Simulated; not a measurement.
# Ionisation potential and electron affinity of Si2MoN4 (monolayer), part 2 of 2

Aim: where the band edges of Si2MoN4 (monolayer) lie below the vacuum, level by level.

Density functionals and G0W0, plane waves, PAW, Coulomb interaction cut off across the vacuum. Known limits of the many-body steps: not at the basis limit; coarse mesh for a sheet; no spin-orbit coupling.

So far. Step 6 (G0W0@PBEsol, 136 bands, 9×9×1 mesh): The gap on the mesh goes from 1.73 eV to 2.70 eV, a correction of +0.97 eV. Between the two edge states, bare exchange in place of the xc potential would open the gap by 5.30 eV, and correlation takes back 4.33 eV. Step 7 (G0W0@PBEsol, 347 bands, 9×9×1 mesh): Against the run with 9×9×1 mesh, 115 empty bands, screening to 33 eV, the gap moves by −0.06 eV.

## (8) G0W0@PBEsol, 723 bands, 9×9×1 mesh

Level of this step: G0W0 on PBEsol, plane waves, PAW.

Contents of input.yaml:

```yaml
crystal:
  lattice:
    - [2.8898995582, 0.0, 0.0]
    - [-1.4449497791, 2.5027264318, 0.0]
    - [0.0, 0.0, 37.1]
  atoms:
    - { symbol: Mo, position: [0.0, 0.0, 0.5] }
    - { symbol: "N", position: [0.3333333333, 0.6666666667, 0.5332982287] }
    - { symbol: "N", position: [0.3333333333, 0.6666666667, 0.4667017713] }
    - { symbol: Si, position: [0.3333333333, 0.6666666667, 0.5802011075] }
    - { symbol: Si, position: [0.3333333333, 0.6666666667, 0.4197988925] }
    - { symbol: "N", position: [0.6666666667, 0.3333333333, 0.5939103712] }
    - { symbol: "N", position: [0.6666666667, 0.3333333333, 0.4060896288] }
  periodic: [true, true, false]
kpoints:
  mp_grid: { grid: [9, 9, 1] }
hamiltonian:
  xc: pbesol
scf:
  occupations: { method: fixed }
  convergence: { dr2_threshold: 1.0e-10 }
gw:
  n_empty_bands: 702
  ecut_chi: 110.0
  qp_bands: [v2, c2]
  qp_kpoints: band_edges
  screening: { model: contour_deformation }
```

On the command line:

```bash
$ dft run input.yaml --threads 3 --pin off --max-ram 92160MiB --backend cuda --events-out ev --progress --plain --runs-dir out --devices 1 --max-vram 13GiB
```

Numbers of over 12 decimals in the logs are rounded to 6 here.

What it wrote:

```text
GPUs: using 1 of 1 available (devices: 1).
[...]
GPU FFT provider: cuFFT
GPU libraries: cuBLAS 13.8.2, cuFFT 12.4.0, cuSOLVER 12.3.4
Crystal: 7 atoms, lattice volume = 268.330 Å³
Basis set: ecut = 420 eV, 5259 PW (Γ)
Bands: 28, of which v1, the nominal top of the filled ones, is band 21 counted from 1 (20 counted from 0)
Symmetry: 12 space group operations
[...]
k-points: 12 of 81 (time reversal used)
[...]
1    23     -2.6021   -15.2737    -4.1829   -20.3219  0.7468    -1.7205    -1.7368  root
[...]
11    20     -7.6672   -20.9708     3.0152   -17.2084  0.7530    -8.4265    -8.4144  root
    11    21     -5.7561   -20.7890     0.7318   -20.0124  0.7569    -5.8009    -5.8009  root
    11    22     -3.6563   -17.2374    -3.4619   -21.5390  0.7507    -2.8047    -2.8166  root
    11    23     -1.2558   -15.9516    -5.3571   -22.2124  0.7244    -0.3240    -0.3521  root
[key lines of the parts left out:]
SCF converged after 12 iterations
Free energy (F): -7661.895917 eV
Fermi energy:    -5.384465 eV
```

Elapsed: 2.6 min, on 1 × NVIDIA H100 80GB HBM3 (shared by 6 runs) with 3 threads of AMD EPYC 7R13 (Zen 3), shared host; peak memory 3.1 GiB; 4.5 min of CPU time.

Numbers from this step:

```
bands summed                                 : 723
plane waves in the screening matrix          : 765
G0W0 gap on the mesh                         : 2.654 eV
k of the valence top                         : 0, 0, 0
k of the conduction bottom                   : 0.3333, 0.3333, 0
starting gap on the mesh                     : 1.728 eV
least direct G0W0 gap on the computed points : 2.984 eV
```

Against the run with 9×9×1 mesh, 326 empty bands, screening to 66 eV, the gap moves by +0.020 eV.

## (9) G0W0@PBEsol, 1312 bands, 9×9×1 mesh

Edit input.yaml of step 8 so:

```diff
@@ -20,6 +20,5 @@
   occupations: { method: fixed }
-  convergence: { dr2_threshold: 1.0e-10 }
 gw:
-  n_empty_bands: 702
-  ecut_chi: 110.0
+  n_empty_bands: 1291
+  ecut_chi: 165.0
   qp_bands: [v2, c2]
```

What it wrote:

```text
GPUs: using 1 of 1 available (devices: 1).
[...]
GPU FFT provider: cuFFT
GPU libraries: cuBLAS 13.8.2, cuFFT 12.4.0, cuSOLVER 12.3.4
Crystal: 7 atoms, lattice volume = 268.330 Å³
Basis set: ecut = 420 eV, 5259 PW (Γ)
Bands: 28, of which v1, the nominal top of the filled ones, is band 21 counted from 1 (20 counted from 0)
Symmetry: 12 space group operations
[...]
k-points: 12 of 81 (time reversal used)
[...]
1    23     -2.6021   -15.2737    -4.3568   -20.3219  0.7442    -1.9009    -1.9107  root
[...]
11    20     -7.6672   -20.9708     2.8512   -17.2084  0.7507    -8.5971    -8.5784  root
    11    21     -5.7561   -20.7891     0.5544   -20.0124  0.7547    -5.9790    -5.9784  root
    11    22     -3.6563   -17.2375    -3.6145   -21.5391  0.7472    -2.9616    -2.9692  root
    11    23     -1.2558   -15.9517    -5.5136   -22.2125  0.7208    -0.4901    -0.5086  root
[key lines of the parts left out:]
SCF converged after 9 iterations
Free energy (F): -7661.895917 eV
Fermi energy:    -5.384460 eV
```

Elapsed: 6.1 min, on 1 × NVIDIA H100 80GB HBM3 (shared by 6 runs) with 3 threads; peak memory 6.2 GiB.

This step gave:

```
bands summed                                 : 1312
plane waves in the screening matrix          : 1163
G0W0 gap on the mesh                         : 2.673 eV
k of the valence top                         : 0, 0, 0
k of the conduction bottom                   : 0.3333, 0.3333, 0
starting gap on the mesh                     : 1.728 eV
least direct G0W0 gap on the computed points : 3.009 eV
```

Against the run with 9×9×1 mesh, 702 empty bands, screening to 110 eV, the gap moves by +0.019 eV.

## (10) Edges on one scale

Energies in eV below the vacuum level of the top face. Times are wall times on 1 × NVIDIA H100 80GB HBM3 (shared by 6 runs) with 3 threads of AMD EPYC 7R13 (Zen 3), shared host, good to a factor of about two.

| level | mesh | ionisation potential | electron affinity | difference | time |
| --- | --- | --- | --- | --- | --- |
| PBEsol | 9×9×1 | 5.38 | 3.66 | 1.73 | 11 s |
| r2SCAN | 9×9×1 | 5.47 | 3.65 | 1.82 | 7.3 s |
| HSE06 | 9×9×1 | 5.90 | 3.61 | 2.29 | 35 s |
| PBE0 | 9×9×1 | 6.27 | 3.31 | 2.96 | 35 s |
| G0W0@PBEsol, 136 bands | 9×9×1 | 4.81 | 2.12 | 2.70 | 20 s |
| G0W0@PBEsol, 347 bands | 9×9×1 | 5.20 | 2.57 | 2.63 | 46 s |
| G0W0@PBEsol, 723 bands | 9×9×1 | 5.47 | 2.82 | 2.65 | 2.6 min |
| G0W0@PBEsol, 1312 bands | 9×9×1 | 5.64 | 2.97 | 2.67 | 6.1 min |

## (11) What came out

- PBEsol: IP 5.38 eV, EA 3.66 eV
- r2SCAN: IP 5.47 eV, EA 3.65 eV
- HSE06: IP 5.90 eV, EA 3.61 eV
- PBE0: IP 6.27 eV, EA 3.31 eV
- G0W0@PBEsol, 1312 bands (short of the band limit): IP 5.64 eV, EA 2.97 eV
- estimated G0W0 limit: IP 5.85 eV, EA 3.16 eV
- known limits: not at the basis limit; coarse mesh for a sheet; no spin-orbit coupling

In words: From 136 to 1312 bands the ionisation potential grows by +0.83 eV while the gap changes by −0.02 eV. A line in one over the bands estimates limits of 5.85 eV and 3.16 eV; the pair below gives 5.72 eV for the first, so the estimate is still climbing and is likely low. Against PBEsol, G0W0 at that limit moves the valence edge by −0.47 eV and the conduction edge by +0.50 eV. Absolute G0W0 levels, the valence edge above all, usually converge more slowly with bands than the gap, and all values hold for this one mesh. The mesh in the plane is coarse for a sheet; gap and any exciton binding can still move on denser ones. The many-body steps are scalar-relativistic: spin-orbit coupling is not in them.

[Paths, hosts, dates, memory and timing lines, banners, echoed tables and standing remarks are left out of the program output.]

[Logs are printed without paths, hosts, clocks, repeated set-up lines and the standing remarks that a program may print on its own settings, such as how far it seeks lower states.]

[Runs of the session that timed out or met a known fault of the program may be left out.]

[Cells called generated may have been cut or substituted from an entry of the Crystallography Open Database or the Materials Project.]

[Hosts, paths, dates, database ids (printed as entryN), source tags and the programs' standing remarks are cut or masked in the printed files.]
